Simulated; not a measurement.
# Calculated records

### (AlAs)2(MgSe)2 [001] superlattice, started as zinc blende: phonons and vibrational spectra

It takes space group Pmm2 (No. 25, orthorhombic). The conventional cell has a = 4.021 Å, b = 4.087 Å, c = 11.629 Å, α = 90.00°, β = 90.00°, γ = 90.00°. Nearest to Al lie 2 As at 2.40 Å and 2 Se at 2.50 Å. Nearest to Al lie 4 As at 2.40 to 2.50 Å. Nearest to As lie 4 Al at 2.40 to 2.50 Å. As has 2 Al at 2.40 Å and 2 Mg at 2.52 Å nearest. Nearest to Mg lie 2 As at 2.52 Å and 2 Se at 2.59 Å. Nearest to Mg lie 4 Se at 2.48 to 2.58 Å. Farther neighbours and most contacts between anions are not listed.

```
method                                                  : DFT LDA, scalar-relativistic, plane waves, PAW
program                                                 : unnamed code
settings of one run                                     : cutoff 420 eV, 8×8×4 k-mesh, fixed occupations
cost                                                    : 1 run, 52 min in all on 4 threads of Intel Xeon Platinum 8559C (Emerald Rapids), shared host (the runs of this entry)
notes                                                   : The structure was built from a prototype and need not be the compound’s stable phase. The program’s warnings: field response mesh resolution. With the field response the log warns that the k mesh is coarse for the force constants too, so the frequencies may not be converged. The starting cell was built on a prototype and not taken from a measurement, so the phase need not exist. With the macroscopic field of the longitudinal modes the top of the zone-centre spectrum lies at 396 cm⁻¹, against 379 cm⁻¹ without it. Averaged over orientations, the strongest Raman line at 532 nm and 300 K is at 368 cm⁻¹, among the modes without the field; [rest of the remark cut]
space group (within 0.01 Å)                             : Pmm2
volume per atom                                         : 23.9 Å³
gap on the k-mesh                                       : 0.486 eV
highest optical mode at the zone centre (no LO-TO term) : 379 cm⁻¹
top of the zone-centre spectrum with the field          : 396 cm⁻¹
lowest optical zone-centre mode                         : 52.5 cm⁻¹
mean high-frequency dielectric constant                 : 7.42
mean static dielectric constant                         : 10.3
largest Born charge (third of the trace)                : 2.32 e
imaginary modes at Γ (the only wavevector solved)       : none
```

The structure is stable against zone-centre distortions, since no mode there is imaginary; other wavevectors were not solved, so zone-boundary instabilities are untested. Without the field, the optical modes at Γ span 52 to 379 cm⁻¹.

[Logs are printed without paths, hosts, clocks, repeated set-up lines and the standing remarks that a program may print on its own settings, such as how far it seeks lower states.]

[Hosts, paths, dates, database ids (printed as entryN), source tags and the programs' standing remarks are cut or masked in the printed files.]
